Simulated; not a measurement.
# H-SiSi-Cl chair monolayer in a perpendicular field

Aim: how the H-SiSi-Cl chair monolayer screens a field along its normal, and what the field does to its bands. A positive field points along +c.

Method: plane-wave DFT, PBE-D3(BJ), built-in PAW (set soft_1); PAW set soft_1.

**1. The starting structure**

The cell holds 4 atoms: 1 Cl, 2 Si and 1 H. Cell: a = 3.663 Å, b = 3.663 Å, c = 39.590 Å, α = 90.0°, β = 90.0°, γ = 120.0°. Vacuum lies along c.

**2. Relaxing the slab**

The starting cell is a guess, so the in-plane lattice and the atoms are relaxed first, with the slab cut off from its images along the normal.

input.yaml

```yaml
crystal:
  lattice:
    - [3.663, 0.0, 0.0]
    - [-1.8315, 3.1722510541, 0.0]
    - [0.0, 0.0, 39.5899999981]
  atoms:
    - { symbol: Cl, position: [0.6666666667, 0.3333333333, 0.4458196514] }
    - { symbol: Si, position: [0.6666666667, 0.3333333333, 0.4996211164] }
    - { symbol: Si, position: [0.3333333333, 0.6666666667, 0.5183127052] }
    - { symbol: H, position: [0.3333333333, 0.6666666667, 0.5541803486] }
  periodic: [true, true, false]
kpoints:
  mp_grid: { grid: [12, 12, 1] }
hamiltonian:
  xc: pbe
  dispersion: d3bj
  pseudopotentials: { kind: paw, paw: { folder: soft_1 } }
scf:
  occupations: { method: fermi_dirac, width: 0.05 }
  convergence: { dr2_threshold: 1.0e-09 }
relax:
  f_tol: 0.004
  max_steps: 90
  cell: {}
output:
  write_potential: true
  write_density: true
  volumetric_format: npy
```

Started as:

```bash
dft run input.yaml --threads 2 --pin off --max-ram 3072MiB --backend cpu --events-out ev --progress --plain --runs-dir out
```

Numbers of over 12 decimals in the logs are rounded to 6 here.

The program printed:

```text
Warning: relax.cell: scf.convergence.dr2_threshold = 1e-9 eV is looser than the 1.95882452847e-10 eV advised for a relaxation that steers and ends on the stress (1e-10 eV for each atom of the cell: 4, times the square of relax.cell.stress_2d_tol = 0.05 N/m over 14.3 Å (the atoms' height at the walk's start and 5 Å past either face), 3.499e-2 GPa, over a crystal's default 0.05). What an SCF threshold leaves in a stress goes as its square root, and in the free energy as the threshold itself, and one threshold admits the most on a small cell: [figures from the program's tests cut] Set scf.convergence.dr2_threshold to 1.95882452847e-10 eV or tighter. [rest of the remark cut]
Engine: dft, aarch64-unknown-linux-gnu
Pseudopotentials: kind: paw
Pseudopotential: Cl, paw, valence charge 7, recommended cutoff 420 eV (normal), soft_1/Cl.paw
Pseudopotential: Si, paw, valence charge 4, recommended cutoff 420 eV (normal), soft_1/Si.paw
Pseudopotential: H, paw, valence charge 1, recommended cutoff 420 eV (normal), soft_1/H.paw
Functional definition: PBE
  parameter kappa = 0.804
  parameter beta = 0.066725
  exchange = pbe_x(kappa = kappa, mu = beta*pi^2/3)
  correlation = pbe_c(beta = beta)
Crystal: 4 atoms, lattice volume = 460.034 Å³
Basis set: ecut = 420 eV, 8929 PW (Γ), exchange–correlation on 50×50×540 points (8 copies of the dense FFT grid, shifted against one another)
Bands: 12, of which v1, the nominal top of the filled ones, is band 8 counted from 1 (7 counted from 0)
Symmetry: 6 space group operations
Space group: P3m1 (ITA 156), of the structure as read, at distance tolerance 7.7e-5 Å
k-points: 19 of 144 (time reversal used)
Non-local potential: Cl, projectors of the file, l = 0: 2, l = 1: 2, l = 2: 1
Non-local potential: Si, projectors of the file, l = 0: 2, l = 1: 2, l = 2: 1
Non-local potential: H, projectors of the file, l = 0: 2, l = 1: 1
PAW form: soft (Blöchl's): semilocal exchange-correlation on the pseudo side does not see the compensation charge
PAW one-centre angular grid: Cl, 110 points (default); XC on 64 Gauss nodes
PAW one-centre angular grid: Si, 110 points (default); XC on 64 Gauss nodes
PAW one-centre angular grid: H, 110 points (default); XC on 64 Gauss nodes
Initial density: superposition of atomic densities (neutral atoms: chi_scale 0, normalization atom)
Initial wavefunctions: pseudopotential atomic-orbital guess
Functional: x = pbe(κ = 0.804, μ = 0.219515), c = pbe(β = 0.066725)
SCF iter   1: F=—  HF=-2369.157854 eV  |F-HF|=—  |Δ(HF+E_count)|=         —  Δρ=2.32e-2  dr2=2.21e0  ethr=3.10e-3  ⟨swp⟩=16.9  Hψ=3315  notcnv=0
preconditioner: auto → Resta (q_TF=auto, 1.559 Å⁻¹)  ε∞=1.5  [insulator: Δε(μ)=2.110 eV  Ē_g=10.134 eV  σ=0.050 eV  W_gap=1.00  n_scr=18 (ndim 8)  ℏωp=6.9 eV  f_vac=0.795  D(μ)=0.00/eV (n_scr^D=0)  ε∞_Penn≈1.5  vacuum switching on, ρ_ref=7.4e-3 e/Å³]
SCF iter   2: F=—  HF=-2368.555860 eV  |F-HF|=—  |Δ(HF+E_count)|=   6.02e-1  Δρ=9.92e-3  dr2=3.99e-1  ethr=3.10e-3  ⟨swp⟩=4.1  Hψ=674  notcnv=0
SCF iter   3: F=—  HF=-2368.475460 eV  |F-HF|=—  |Δ(HF+E_count)|=   8.04e-2  Δρ=2.17e-3  dr2=1.62e-1  ethr=2.50e-3  ⟨swp⟩=5.2  Hψ=667  notcnv=0  defer=1
SCF iter   4: F=—  HF=-2368.451070 eV  |F-HF|=—  |Δ(HF+E_count)|=   2.44e-2  Δρ=9.02e-4  dr2=1.47e-2  ethr=1.01e-3  ⟨swp⟩=4.6  Hψ=651  notcnv=0
SCF iter   5: F=—  HF=-2368.449183 eV  |F-HF|=—  |Δ(HF+E_count)|=   1.89e-3  Δρ=3.66e-4  dr2=6.22e-4  ethr=9.16e-5  ⟨swp⟩=3.1  Hψ=444  notcnv=0
SCF iter   6: F=—  HF=-2368.449519 eV  |F-HF|=—  |Δ(HF+E_count)|=   3.36e-4  Δρ=8.47e-5  dr2=4.75e-5  ethr=3.88e-6  ⟨swp⟩=3.0  Hψ=440  notcnv=0
SCF iter   7: F=—  HF=-2368.449521 eV  |F-HF|=—  |Δ(HF+E_count)|=   2.07e-6  Δρ=1.96e-5  dr2=3.50e-6  ethr=2.97e-7  ⟨swp⟩=3.0  Hψ=474  notcnv=0
SCF iter   8: F=—  HF=-2368.449521 eV  |F-HF|=—  |Δ(HF+E_count)|=   2.38e-7  Δρ=6.18e-6  dr2=1.83e-7  ethr=2.19e-8  ⟨swp⟩=2.6  Hψ=416  notcnv=0
SCF iter   9: F=—  HF=-2368.449530 eV  |F-HF|=—  |Δ(HF+E_count)|=   8.60e-6  Δρ=1.45e-6  dr2=2.25e-8  ethr=1.14e-9  ⟨swp⟩=3.1  Hψ=467  notcnv=0
SCF iter  10: F=—  HF=-2368.449530 eV  |F-HF|=—  |Δ(HF+E_count)|=   5.87e-9  Δρ=4.66e-7  dr2=3.08e-9  ethr=1.41e-10  ⟨swp⟩=3.2  Hψ=444  notcnv=0
SCF iter  11: F=-2368.449530 eV  HF=-2368.449530 eV  |F-HF|=8.09e-11  |Δ(HF+E_count)|=  7.00e-11  Δρ=1.26e-7  dr2=1.74e-10  ethr=6.25e-12  ⟨swp⟩=11.9  Hψ=1769  notcnv=0
SCF 1 converged in 11 iterations: F = -2368.449530 eV  dr2 = 1.74e-10
  greatest PAW one-centre occupation: 0.907 electrons in one spin orbital (limit 2), on the Cl atom at site 0 (counted from 0), in its partial waves of l = 0
relax step   1: F+E_penalty+E_count = -2368.44953005 eV  Δ(F+E_penalty+E_count) = +0.000e0 eV  max|allowed force component| = 1.831e0 eV/Å  Δτ_max = 0.0000 Å  P = +6.347 N/m  Ω = 460.034 Å³  fix = [c, alpha, beta]  reactions: c +0.000 N/m  (11 SCF iters, accepted)
Crystal: 4 atoms, lattice volume = 487.753 Å³
Basis set: ecut = 420 eV, 9565 PW (Γ), exchange–correlation on 50×50×540 points (8 copies of the dense FFT grid, shifted against one another)
Initial density: handed on by an earlier stage of this run
Initial wavefunctions: those handed on with the density
iter 1 solved again at ethr=2.04e-4 eV; its pass at ethr=3.10e-3 eV (dr2=3.27e-2 eV) is discarded
SCF iter   1: F=—  HF=-2368.736089 eV  |F-HF|=—  |Δ(HF+E_count)|=         —  Δρ=2.31e-3  dr2=3.26e-2  ethr=2.04e-4  ⟨swp⟩=2.4  Hψ=2702  notcnv=0
preconditioner: auto → Resta (q_TF=auto, 1.544 Å⁻¹)  ε∞=1.6  [insulator: Δε(μ)=1.836 eV  Ē_g=8.393 eV  σ=0.050 eV  W_gap=1.00  n_scr=18 (ndim 8)  ℏωp=6.3 eV  f_vac=0.812  D(μ)=0.00/eV (n_scr^D=0)  ε∞_Penn≈1.6  vacuum switching on, ρ_ref=5.1e-3 e/Å³]
SCF iter   2: F=—  HF=-2368.726574 eV  |F-HF|=—  |Δ(HF+E_count)|=   9.52e-3  Δρ=9.52e-4  dr2=4.84e-3  ethr=2.04e-4  ⟨swp⟩=3.9  Hψ=489  notcnv=0  defer=1
SCF iter   3: F=—  HF=-2368.725547 eV  |F-HF|=—  |Δ(HF+E_count)|=   1.03e-3  Δρ=2.11e-4  dr2=3.76e-4  ethr=3.02e-5  ⟨swp⟩=2.9  Hψ=478  notcnv=0
SCF iter   4: F=—  HF=-2368.725530 eV  |F-HF|=—  |Δ(HF+E_count)|=   1.68e-5  Δρ=9.02e-5  dr2=1.04e-4  ethr=2.35e-6  ⟨swp⟩=3.1  Hψ=481  notcnv=0
SCF iter   5: F=—  HF=-2368.725526 eV  |F-HF|=—  |Δ(HF+E_count)|=   3.61e-6  Δρ=3.59e-5  dr2=2.67e-5  ethr=6.52e-7  ⟨swp⟩=2.7  Hψ=388  notcnv=0
SCF iter   6: F=—  HF=-2368.725436 eV  |F-HF|=—  |Δ(HF+E_count)|=   9.02e-5  Δρ=1.56e-5  dr2=1.02e-6  ethr=1.67e-7  ⟨swp⟩=2.1  Hψ=321  notcnv=0
SCF iter   7: F=—  HF=-2368.725445 eV  |F-HF|=—  |Δ(HF+E_count)|=   8.66e-6  Δρ=4.63e-6  dr2=1.14e-7  ethr=6.39e-9  ⟨swp⟩=3.2  Hψ=483  notcnv=0
[...]
SCF iter   6: F=—  HF=-2368.785241 eV  |F-HF|=—  |Δ(HF+E_count)|=   3.96e-6  Δρ=1.24e-5  dr2=5.69e-7  ethr=4.09e-8  ⟨swp⟩=2.8  Hψ=395  notcnv=0
SCF iter   7: F=—  HF=-2368.785248 eV  |F-HF|=—  |Δ(HF+E_count)|=   6.88e-6  Δρ=1.73e-6  dr2=3.18e-8  ethr=3.56e-9  ⟨swp⟩=2.8  Hψ=452  notcnv=0
SCF iter   8: F=-2368.785248 eV  HF=-2368.785248 eV  |F-HF|=1.88e-9  |Δ(HF+E_count)|=   1.82e-8  Δρ=3.93e-7  dr2=9.44e-10  ethr=6.25e-12  ⟨swp⟩=11.7  Hψ=2297  notcnv=0
SCF 3 converged in 8 iterations: F = -2368.785248 eV  dr2 = 9.44e-10
relax step   3: F+E_penalty+E_count = -2368.78524838 eV  Δ(F+E_penalty+E_count) = -5.980e-2 eV  max|allowed force component| = 8.719e-2 eV/Å  Δτ_max = 0.0168 Å  P = +0.502 N/m  Ω = 509.095 Å³  energy of the carried Pulay correction = -1.227e-3 eV  fix = [c, alpha, beta]  reactions: c +0.000 N/m  (8 SCF iters, accepted)
[...]
relax step   4: F+E_penalty+E_count = -2368.78767808 eV  Δ(F+E_penalty+E_count) = -2.430e-3 eV  max|allowed force component| = 3.278e-2 eV/Å  Δτ_max = 0.0053 Å  P = +0.065 N/m  Ω = 514.965 Å³  energy of the carried Pulay correction = -1.366e-3 eV  fix = [c, alpha, beta]  reactions: c +0.000 N/m  (8 SCF iters, accepted)
[...]
relax step   5: F+E_penalty+E_count = -2368.78740456 eV  Δ(F+E_penalty+E_count) = +2.735e-4 eV  max|allowed force component| = 1.003e-1 eV/Å  Δτ_max = 0.0067 Å  P = -0.040 N/m  Ω = 515.069 Å³  energy of the carried Pulay correction = -1.368e-3 eV  fix = [c, alpha, beta]  (7 SCF iters, rejected (line search))
[...]
relax step   6: F+E_penalty+E_count = -2368.78774912 eV  Δ(F+E_penalty+E_count) = -7.105e-5 eV  max|allowed force component| = 2.228e-3 eV/Å  Δτ_max = 0.0019 Å  P = +0.002 N/m  Ω = 515.448 Å³  energy of the carried Pulay correction = -1.377e-3 eV  fix = [c, alpha, beta]  reactions: c +0.000 N/m  (7 SCF iters, accepted)
Basis set: ecut = 420 eV, 10201 PW (Γ), exchange–correlation on 54×54×540 points (8 copies of the dense FFT grid, shifted against one another)
Initial wavefunctions: pseudopotential atomic-orbital guess (no wavefunctions were taken with the density)
iter 1 solved again at ethr=1.02e-5 eV; its pass at ethr=3.10e-3 eV (dr2=1.64e-3 eV) is discarded
SCF iter   1: F=—  HF=-2368.786884 eV  |F-HF|=—  |Δ(HF+E_count)|=         —  Δρ=1.21e-4  dr2=4.43e-6  ethr=1.02e-5  ⟨swp⟩=4.2  Hψ=3690  notcnv=0
eigensolver tolerance schedule: the retry pair's looser diagonalisation over-reported the residual by 367.98 of it (diagonalisation noise at an unbounded share of the residual, at the tolerance the schedule requests for it); recorded, not acted on — ethr = c·dr2/N_el stays at c = 1.0e-1
preconditioner: auto → Resta (q_TF=auto, 1.529 Å⁻¹)  ε∞=1.5  [insulator: Δε(μ)=1.871 eV  Ē_g=8.328 eV  σ=0.050 eV  W_gap=1.00  n_scr=18 (ndim 8)  ℏωp=6.1 eV  f_vac=0.809  D(μ)=0.00/eV (n_scr^D=0)  ε∞_Penn≈1.5  vacuum switching on, ρ_ref=5.0e-3 e/Å³]
SCF iter   2: F=—  HF=-2368.788681 eV  |F-HF|=—  |Δ(HF+E_count)|=   1.80e-3  Δρ=6.08e-5  dr2=1.57e-6  ethr=2.77e-8  ⟨swp⟩=4.4  Hψ=689  notcnv=0
SCF iter   3: F=—  HF=-2368.789395 eV  |F-HF|=—  |Δ(HF+E_count)|=   7.14e-4  Δρ=2.68e-5  dr2=2.90e-7  ethr=9.79e-9  ⟨swp⟩=2.8  Hψ=422  notcnv=0
SCF iter   4: F=—  HF=-2368.789642 eV  |F-HF|=—  |Δ(HF+E_count)|=   2.47e-4  Δρ=3.06e-6  dr2=5.12e-8  ethr=1.81e-9  ⟨swp⟩=3.1  Hψ=447  notcnv=0
SCF iter   5: F=—  HF=-2368.789648 eV  |F-HF|=—  |Δ(HF+E_count)|=   5.63e-6  Δρ=1.31e-6  dr2=5.08e-8  ethr=3.20e-10  ⟨swp⟩=2.6  Hψ=393  notcnv=0
SCF iter   6: F=—  HF=-2368.789648 eV  |F-HF|=—  |Δ(HF+E_count)|=   5.01e-8  Δρ=4.22e-7  dr2=1.29e-9  ethr=3.18e-10  ⟨swp⟩=1.6  Hψ=257  notcnv=0
SCF iter   7: F=-2368.789648 eV  HF=-2368.789648 eV  |F-HF|=5.90e-9  |Δ(HF+E_count)|=   2.30e-8  Δρ=1.47e-7  dr2=2.39e-10  ethr=6.25e-12  ⟨swp⟩=18.2  Hψ=2323  notcnv=0
SCF 7 converged in 7 iterations: F = -2368.789648 eV  dr2 = 2.39e-10
relax step   7: F+E_penalty+E_count = -2368.78964775 eV  Δ(F+E_penalty+E_count) = -1.899e-3 eV  max|allowed force component| = 1.017e-3 eV/Å  Δτ_max = 0.0000 Å  P = +0.017 N/m  Ω = 515.448 Å³  fix = [c, alpha, beta]  reactions: c +0.000 N/m  stress off target by 1.68e-2 N/m on what of the cell is left free  SCF on the basis re-selected at this cell (its energy is not comparable with the rows above)  (7 SCF iters)
basis re-selected at this cell: Δ(F+E_penalty+E_count) = -1.899e-3 eV, ΔP = +0.015 N/m vs the last step (what re-selecting the basis moved, of the pressure what is left beyond the Pulay correction that the steps carried, after the strain that the cell walked since its last selection, with what the two solves' SCF thresholds leave and, on support functions, any second-order correction that the steps lacked; it is no measure of the basis error at this ecutwfc). The dense FFT grid was sized anew with the basis: this SCF ran on 27×27×270 points, the steps before it on 25×25×270, so part of this shift can come from that change (see relax.cell in the input reference). [rest of the remark cut]
WARN: The output density's exchange-correlation potential varies sharply where the density is thin. Do not read a vacuum level from v_tot or v_xc, or from such a field of the output density. On a cell that repeats whose density bears no net charge and no dipole along the vacuum's axis use v_es (v_loc + v_h of the components); under efield.dipole_correction with no amplitude use v_es + v_field, which holds any externa [...]
SCF converged after 7 iterations
Free energy (F): -2368.789648 eV
Harris-Foulkes:  -2368.789648 eV  (|F-HF|=5.90e-9)
Internal energy: -2368.789648 eV  (E = F + TS)
E sigma→0 (E₀):  -2368.789648 eV
Fermi energy:    -4.525545 eV
--- Per-component energies (eV) ---
  E_band       = -176.397899
  E_kinetic    = 247.190126
  E_local      = -14896.791386  (includes V_loc(G=0)·N_el)
  E_nonlocal   = 77.212063
  E_hartree    = 7312.651043
  E_xc         = -228.606462
  E_vxc        = -222.463130  (∫ρ·V_xc dr)
  E_paw        = -1682.874186  (= ΣΔE_a)
  E_vpaw       = -6.846470  (= ΣTr[D̂ρ^β])
  E_aug_tail   = -0.000784  (compensation charges beyond the density's cutoff)
  E_ewald      = 6802.958231
  E_disp       = -0.528293  (pairwise vdW)
  E_smearing   = -0.000000  (= −TS)
  E_closure    = -0.000000  (closes the sum)
  Σ components = -2368.789648   (vs F -2368.789648, Δ=0.00e0)
--- Forces (eV/Å), atoms counted from 1 ---
  atom   1  Cl     0.00000000    -0.00000000    -0.00097215
  atom   2  Si    -0.00000000     0.00000000    -0.00007276
  atom   3  Si     0.00000000    -0.00000000     0.00003757
  atom   4  H      0.00000000    -0.00000000     0.00101966
  max |Σ_I F_I| component: 1.23e-5 eV/Å
--- 2D stress c σ (N/m, compression-positive) ---
        0.016798       0.000000       0.000000
       -0.000000       0.016798       0.000000
        0.000000       0.000000       0.000000
  P = ½ c Tr σ = 0.0168 N/m
--- Band table (eV; the first three rows and the last of 19) ---
  k-point 0: bands = [... 4 lower, -7.7939, -7.7939, -5.4436, -5.4436, -3.5730, -1.7308, -1.7284, -1.7284]
  k-point 1: bands = [... 4 lower, -7.9464, -7.8314, -5.9796, -5.5706, -3.2049, -1.8510 (-1.8510°), -1.4669, -1.4466]
  k-point 2: bands = [... 4 lower, -8.3677, -7.9333, -6.8166, -5.8520, -2.9628, -1.9492 (-1.9492°), -0.8573, -0.7256]
  k-point 18: bands = [... 4 lower, -9.3595, -9.3008, -7.7788, -7.6504, -1.9034, -1.0828, -0.2842, 1.1097]
  ° read free of the cell's end (the report's vacuum.weakly_bound_levels)
--- Relaxed structure (6 steps of the walk, 5 accepted, 1 SCFs on fresh bases) ---
  F+E_penalty+E_count = -2368.78964775 eV   max|allowed force component| = 1.017e-3 eV/Å   (the final SCF, on the basis selected at the relaxed cell)
  cell:  # Å, volume = 515.4478 Å³
    - [3.877344, 0.0, 0]
    - [-1.938672, 3.357878, 0]
    - [0, 0, 39.5899999981]
  atoms:
    - { symbol: Cl, position: [0.666667, 0.333333, 0.446518] }
    - { symbol: Si, position: [0.666667, 0.333333, 0.498829] }
    - { symbol: Si, position: [0.333333, 0.666667, 0.517301] }
    - { symbol: H, position: [0.333333, 0.666667, 0.555286] }
```

Elapsed: 44 s, on 2 threads of Arm Neoverse V1, shared host; peak memory 0.62 GiB.

Step by step:

```
step  energy less that of the first step (eV)  largest force component (eV/Å)  volume (Å³)
   1                                   0.0000                          1.8306       460.03
   2                                  -0.2759                          0.5630       487.75
   3                                  -0.3357                          0.0872       509.10
   4                                  -0.3381                          0.0328       514.96
   5                                  -0.3379                          0.1003       515.07
   6                                  -0.3382                          0.0022       515.45
  7*                                  -0.3401                          0.0010       515.45
```

Relaxation steps marked * repeat the geometry before them on a plane-wave basis chosen anew for their cell, so energy and pressure can jump there. Relaxation step 5 was tried and not accepted.

Forces are held to the 6 operations that the run works with; a distortion that breaks them can't arise in this run.

```
cell as run  before  after  change
      a (Å)   3.663  3.877  +5.9 %
      b (Å)   3.663  3.877  +5.9 %
```

The atoms that moved most (Å, along periodic axes as changes of fractional coordinates times the final cell, across vacuum about the mean position):

```
atom     dx     dy      dz  length
  H4  0.000  0.000   0.044   0.044
 Si3  0.000  0.000  -0.040   0.040
 Si2  0.000  0.000  -0.031   0.031
 Cl1  0.000  0.000   0.028   0.028
```

Final coordinates:

```cif
data_structure
_symmetry_space_group_name_H-M 'P 1'
_symmetry_Int_Tables_number 1
_cell_length_a 3.8773
_cell_length_b 3.8773
_cell_length_c 39.5900
_cell_angle_alpha 90.000
_cell_angle_beta 90.000
_cell_angle_gamma 120.000
_cell_volume 515.45
loop_
_atom_site_label
_atom_site_type_symbol
_atom_site_fract_x
_atom_site_fract_y
_atom_site_fract_z
_atom_site_occupancy
Cl1 Cl 0.66667 0.33333 0.44652 1
Si2 Si 0.66667 0.33333 0.49883 1
Si3 Si 0.33333 0.66667 0.51730 1
H4 H 0.33333 0.66667 0.55529 1
```

This step gave:

```yaml
gap_on_the_k_mesh: 1.871 eV
```

The lattice constant a goes from 3.663 to 3.877 Å.

[end of part 1 of 3]

[Logs are printed without paths, hosts, clocks, repeated set-up lines and the standing remarks that a program may print on its own settings, such as how far it seeks lower states.]

[Hosts, paths, dates, database ids (printed as entryN), source tags and the programs' standing remarks are cut or masked in the printed files.]

[Maps of the electrostatic potential energy from the program leave out the sawtooth potential of an applied field or a dipole correction, so their vacuum need not be flat; planar profiles and work functions include it.]
